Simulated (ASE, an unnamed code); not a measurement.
# Convergence of a linear-scaling basis for CaS/ZrS superlattice along [001] (32 atoms)

Aim: test how closely localised support functions follow the reference on CaS/ZrS superlattice along [001] (32 atoms), and at what cost. A setting counts as converged where the r.m.s. difference of forces stays under 1 % of the r.m.s. force.

Program: the unnamed code. Level of theory: Kohn-Sham DFT, PBE, PAW (set soft_2), plane waves. Results are calculated unless marked as measured.

Report form: the programs' logs are mostly left out.

### Step 1. Starting point

The cell holds 32 atoms: 8 Ca, 16 S and 8 Zr. Cell: a = 3.712 Å, b = 3.712 Å, c = 45.095 Å, α = 90.0°, β = 90.0°, γ = 90.0°. It derives from CaS and ZrS. Rock-salt lattice with in-plane constant 5.25 Å; 4 periods of CaS and 4 of ZrS along [001], 1 x 1 in-plane cells; the two parts stretched along z by 1.1474 and 1.0; not relaxed, displaced by a Gaussian of 0.02 Å. Regions: CaS, 16 atoms (8 Ca and 8 S); ZrS, 16 atoms (8 Zr and 8 S).

Limits known from the start: The cell is under 6 Å thick along two periodic directions, so every atom has periodic images of itself close by, which move with it and show among its neighbours and in g(r). The host structure and its lattice constant were typed by rule, without a check against the phase diagram.

### Step 2. Plane-wave single point

The first run fixes the reference, at a cutoff of 420 eV.

input.yaml reads:

```yaml
crystal:
  lattice:
    - [3.71231, 0.0, 0.0]
    - [0.0, 3.71231, 0.0]
    - [0.0, 0.0, 45.0954]
  atoms:
    - { symbol: Ca, position: [0.99893, 0.9979, 0.99933] }
    - { symbol: S, position: [0.49917, 0.50358, 0.99968] }
    - { symbol: Ca, position: [0.50654, 0.50453, 0.06662] }
    - { symbol: S, position: [0.00563, 0.00875, 0.0675] }
    - { symbol: Ca, position: [0.00427, 0.00678, 0.13384] }
    - { symbol: S, position: [0.49873, 0.49398, 0.13401] }
    - { symbol: Ca, position: [0.50434, 0.49401, 0.20004] }
    - { symbol: S, position: [0.00057, 0.99897, 0.20084] }
[... 20 atom lines left out ...]
    - { symbol: Zr, position: [0.00037, 0.01201, 0.88323] }
    - { symbol: S, position: [0.51007, 0.49686, 0.88395] }
    - { symbol: Zr, position: [0.50468, 0.49492, 0.94204] }
    - { symbol: S, position: [0.00273, 0.00117, 0.94129] }
kpoints:
  mp_grid: { grid: [4, 4, 1] }
hamiltonian:
  xc: pbe
scf:
  occupations: { method: fermi_dirac, width: 0.05 }
output:
  forces: true
  stress: true
  populations: intrinsic
  dos:
    method: { smearing: { sigma: 0.08 } }
    de: 0.1
    projected:
      site_lists:
        Ca: [Ca]
        S: [S]
        Zr: [Zr]
        CaS: [0, 1, 2, 3, 4, 5, 6, 7, 8, 9, 10, 11, 12, 13, 14, 15]
        ZrS: [16, 17, 18, 19, 20, 21, 22, 23, 24, 25, 26, 27, 28, 29, 30, 31]
  eigenvalues: true
  write_density: true
  write_potential: true
  volumetric_format: npy
```

Run with:

```console
> dft run input.yaml --threads 4 --pin off --max-ram 8192MiB --backend cpu --events-out ev --progress --plain --runs-dir out
```

Wall time 90 s (4 threads of AMD EPYC 7R43, shared host); peak memory 2.5 GiB.

Numbers from this run:

| Quantity | Value |
| --- | --- |
| free energy | -62492.3480 eV |
| free energy per atom | -1952.8859 eV/atom |
| SCF cycles | 22 |
| pressure | 5.396 GPa |
| r.m.s. force component | 0.2561 eV/Å |
| longest force | 0.8792 eV/Å |
| Fermi energy | 11.69 eV |
| levels partly filled by over 2 per cent | 24 |
| spilling of the projection | 5.00e-6 |

The r.m.s. force component of 0.26 eV/Å sets the scale for the differences below.

### Step 3. Support functions low

The cell is solved in localised support functions. The level low gives here a grid of 18×18×192 points and a radius of 4.02 Å.

This step: Kohn-Sham DFT, PBE, PAW (set soft_2), localised support functions (low) (unnamed code).

input.yaml, the sections that differ from step 2:

```yaml
scf:
  occupations: { method: fermi_dirac, width: 0.05 }
  eigensolver: { kind: { support_functions: { accuracy: low } } }
  mixing: { beta: 0.2 }
  max_iter: 150
output:
  forces: true
  eigenvalues: true
# crystal, kpoints, hamiltonian: as in step 2
```

The job ended after 6.7 min (4 threads; peak memory 1.6 GiB).

The program notes that the band table was not solved further than the SCF left it and it switched symmetry off.

Keys that differ from the reference: support_functions.accuracy = "low", scf.max_iter = 150 and scf.mixing.beta = 0.2.

Forces differ from the reference by 0.56 meV/Å r.m.s., 0.22 % of their size, well within a tolerance of 1 %; the energy by -0.25 meV/atom. It took 6.7 min and 40 cycles; the reference's time can't be set against it, since the two runs asked for unlike analyses.

### Step 4. Support functions medium

The level medium is asked for. Here it resolves to the same grid and radius as in the run with support functions low, so the basis is not new.

This step: Kohn-Sham DFT, PBE, PAW (set soft_2), localised support functions (medium) (unnamed code).

input.yaml, the sections that differ from step 3:

```yaml
scf:
  occupations: { method: fermi_dirac, width: 0.05 }
  eigensolver: { kind: { support_functions: { accuracy: medium } } }
  mixing: { beta: 0.2 }
  max_iter: 150
# crystal, kpoints, hamiltonian, output: as in step 3
```

Wall time 8.4 min (4 threads); peak memory 1.6 GiB; 30 min of CPU time.

Keys that differ from the reference: support_functions.accuracy = "medium", scf.max_iter = 150 and scf.mixing.beta = 0.2.

Forces differ from the reference by 0.54 meV/Å r.m.s., 0.21 % of their size, well within a tolerance of 1 %; the energy by -0.25 meV/atom. It took 8.4 min and 48 cycles; the reference's time can't be set against it, since the two runs asked for unlike analyses.

### Step 5. Support functions medium, radius 3.22 Å

The radius confines each support function; a larger one gives more freedom and more work per atom.

input.yaml, the sections that differ from step 4:

```yaml
scf:
  occupations: { method: fermi_dirac, width: 0.05 }
  eigensolver: { kind: { support_functions: { accuracy: medium, radius: 3.22 } } }
  mixing: { beta: 0.2 }
  max_iter: 150
# crystal, kpoints, hamiltonian, output: as in step 4
```

Run time: 3.1 s. Hardware: 4 threads; peak memory 0.27 GiB.

The program refuses radii under 3.83 Å for these atoms at this level.

### Step 6. Support functions medium, radius 3.54 Å

input.yaml, the sections that differ from step 5:

```yaml
scf:
  occupations: { method: fermi_dirac, width: 0.05 }
  eigensolver: { kind: { support_functions: { accuracy: medium, radius: 3.54 } } }
  mixing: { beta: 0.2 }
  max_iter: 150
# crystal, kpoints, hamiltonian, output: as in step 5
```

Run time: 3 s. Hardware: 4 threads; peak memory 0.27 GiB.

The program refuses radii under 3.83 Å for these atoms at this level.

### Step 7. Support functions medium, radius 3.78 Å

input.yaml, the sections that differ from step 6:

```yaml
scf:
  occupations: { method: fermi_dirac, width: 0.05 }
  eigensolver: { kind: { support_functions: { accuracy: medium, radius: 3.78 } } }
  mixing: { beta: 0.2 }
  max_iter: 150
# crystal, kpoints, hamiltonian, output: as in step 6
```

Run time: 3.1 s. Hardware: 4 threads; peak memory 0.26 GiB.

The program refuses radii under 3.83 Å for these atoms at this level.

### Step 8. Support functions medium, radius 4.43 Å

input.yaml, the sections that differ from step 7:

```yaml
scf:
  occupations: { method: fermi_dirac, width: 0.05 }
  eigensolver: { kind: { support_functions: { accuracy: medium, radius: 4.43 } } }
  mixing: { beta: 0.2 }
  max_iter: 150
# crystal, kpoints, hamiltonian, output: as in step 7
```

Elapsed: 9 min, on 4 threads; peak memory 1.9 GiB.

Keys that differ from the reference: support_functions.accuracy = "medium", support_functions.radius = 4.43, scf.max_iter = 150 and scf.mixing.beta = 0.2.

Forces differ from the reference by 0.46 meV/Å r.m.s., 0.18 % of their size, well within a tolerance of 1 %; the energy by -0.24 meV/atom. It took 9 min and 55 cycles; the reference's time can't be set against it, since the two runs asked for unlike analyses.

### Step 9. A run with a doubtful setting

The input is spoilt on purpose; the run shows how that looks.

This step: Kohn-Sham DFT, PBE, PAW (set soft_2), plane waves (unnamed code).

input.yaml, the sections that differ from step 8:

```yaml
scf:
  occupations: { method: fermi_dirac, width: 0.05 }
  max_iter: 100
output:
  forces: true
magnetization:
  spin_polarized: [1, 2]
# crystal, kpoints, hamiltonian: as in step 8
```

Run time: 0.04 s. Hardware: 4 threads; peak memory 0.09 GiB.

The input was rejected at the start.

The program's message: “Error: YAML parse error: error: line 49 column 19: expected string scalar”

The fault in the input: a value that the key doesn't take (magnetization.spin_polarized = [1, 2]). The fix is to take out magnetization.spin_polarized.

Runs without a result: support functions medium, radius 3.22 Å (error); support functions medium, radius 3.54 Å (error); support functions medium, radius 3.78 Å (error).

### Step 10. Cost against change

Differences are against the plane-wave reference (Kohn-Sham DFT, PBE, PAW (set soft_2), plane waves), whose r.m.s. force component is 0.256 eV/Å. Energies are set beside the reference only for runs with its functional, potentials and electron count. Times are for 4 threads of AMD EPYC 7R43, shared host. The reference's time includes the DOS, the stress and grids, which some other runs skip.

```
                                    run  Δ force, r.m.s. (meV/Å)  share of r.m.s. force (%)  Δ energy (meV/atom)  cycles     time  host memory (GiB)
                              reference                        -                          -                    -      22     90 s                2.5
                  support functions low                     0.56                      0.219               -0.245      40  6.7 min                1.6
               support functions medium                    0.544                      0.212               -0.245      48  8.4 min                1.6
support functions medium, radius 4.43 Å                    0.455                      0.178               -0.244      55    9 min                1.9
```

### Step 11. What the reference run shows

With the settings judged, the reference run is read for its physics.

Length of the force by element:

```
element  coordination  atoms  mean length of the force (eV/Å)  spread  least   most
     Ca           all      8                            0.415   0.199  0.152  0.712
      S           all     16                            0.389   0.212  0.129  0.879
     Zr           all      8                            0.402   0.146  0.218  0.599
```

Intrinsic-atomic-orbital charges by element:

```
element  coordination  atoms  mean charge (e)  spread  least    most
     Ca           all      8             1.58  0.0087   1.57    1.60
      S           all     16           -0.864   0.652  -1.58  -0.171
     Zr           all      8            0.147   0.044  0.035   0.179
```

Charge against the make-up of the first shell:

```
Zr neighbours of S  atoms  mean charge (e)
                 0      6            -1.57
                 1      2            -1.32
                 5      2           -0.334
                 6      6            -0.18
```

By region:

```
region  atoms  mean length of the force (eV/Å)  net charge (e)
   CaS     16                            0.417            0.57
   ZrS     16                             0.38           -0.57
```

States in the cell by windows of 1 eV, zero at the Fermi level; the larger projections on atomic orbitals stand beside the total:

```
from (eV)  to (eV)  total   ZrS   S p  Zr d   CaS   S s
      -18      -16    0.0   0.0   0.0   0.0   0.0   0.0
      -16      -15    3.1   3.0   0.0   0.2   0.0   2.0
      -15      -14   13.0  12.8   0.0   1.7   0.1  10.2
      -14      -13    6.5   0.2   0.0   0.1   6.3   5.3
      -13      -12    9.5   0.0   0.0   0.0   9.4   8.6
      -12       -9    0.0   0.0   0.0   0.0   0.0   0.0
       -9       -8    0.1   0.1   0.0   0.0   0.0   0.0
       -8       -7    5.4   5.4   3.4   1.1   0.0   0.1
       -7       -6   10.4  10.0   7.3   1.8   0.3   0.1
       -6       -5   28.1  25.3  20.1   6.7   2.6   0.2
       -5       -4   21.0   6.3  17.6   1.2  14.1   0.2
       -4       -3   23.8   1.7  21.3   0.7  20.8   0.1
       -3       -2    8.6   1.2   7.0   1.0   7.0   0.0
       -2       -1    5.5   4.7   1.0   4.1   0.5   0.0
       -1        0    9.1   8.2   0.7   7.4   0.1   0.1
        0        1   15.0  12.6   1.2  11.1   0.2   0.2
        1        2   29.2  22.4   1.8  19.2   0.5   0.6
```

The curve was stored every 0.10 eV, coarse against its broadening of 0.08 eV, so these counts are rough.

Between -26 and -18 eV lie 48 more states.

The stored curve holds about 192 of the 272 electrons; the rest, give or take the few that broadening carries across the Fermi level, lie in deeper levels below its range.

The levels nearest the highest filled one (over half full), pooled over k-points and spins:

```
level less the highest filled one (eV)  occupation
                                -0.167        1.94
                                -0.164        1.94
                                -0.137        1.89
                                -0.129        1.88
                               -0.0044        1.11
                                     0        1.06
                                0.0109       0.955
                                 0.012       0.944
                                0.0131       0.932
                                0.0428       0.651
                                0.0508       0.583
                                0.0529       0.566
```

Planar average of the electrostatic potential energy along the normal, with the Fermi level as zero, after a running mean with a triangular window 4 Å wide at its base:

```
height (Å)  potential energy (eV)
       0.0                  -7.23
       1.3                  -4.62
       2.5                  -6.10
       3.8                  -5.32
       5.1                  -4.87
       6.5                  -6.05
       7.8                  -4.45
       9.0                  -6.49
      10.3                  -4.29
      11.6                  -5.81
      12.8                  -5.37
      14.1                  -5.04
      15.4                  -6.42
      16.6                  -4.57
      18.0                  -6.86
      19.3                  -4.86
      20.6                  -6.39
      21.8                  -5.89
      23.1                  -6.67
      24.4                  -9.45
      25.6                  -8.85
      26.9                  -9.65
      28.3                  -8.77
      29.6                  -9.63
      30.9                  -8.83
      32.1                  -9.70
      33.4                  -8.75
      34.7                  -9.71
      35.9                  -8.69
      37.2                  -9.71
      38.5                  -8.80
      39.9                  -9.72
      41.1                  -8.68
      42.4                  -9.59
      43.7                  -7.82
      45.0                  -7.35
```

Electrostatic potential energy in the ca plane at fractional y = 0.001, with atoms of Ca and S and Zr within 0.2 Å of it. With pseudopotentials it is smooth inside the atoms' cores, unlike the true potential.

Ten even steps from '0' (-42 eV) to '9' (14 eV), each cell a mean:
```
01689963335999620037998433379985000489973334
35899986458999863468999754689997434789986447
78999999899999988889999988999998878899999889
99999999999999999999999999999999999999999999
99999999999999999999999999999999999999999999
99999999999999999999999999999999999999999999
89999999999999998899999999999999989999999999
67899997678999875678999876899998766899998678
13799973336999730147999533489986212689974335
01589953434898610027998434369984000489963433
```
Columns run along c (16.0 Å, from fractional 0.00 to 0.35 of the cell; values clipped at the 3rd and 97th percentile), rows up along a (3.7 Å). Atoms in or near the plane, at fractional coordinates: S at (0.07, 0.01), Ca at (0.13, 0.00), S at (0.20, 0.00), Ca at (0.27, 0.99), S at (0.33, 0.00).

[end of part 1 of 2]

[Logs are printed without paths, hosts, clocks, repeated set-up lines and the standing remarks that a program may print on its own settings, such as how far it seeks lower states.]

[Hosts, paths, dates, database ids (printed as entryN), source tags and the programs' standing remarks are cut or masked in the printed files.]
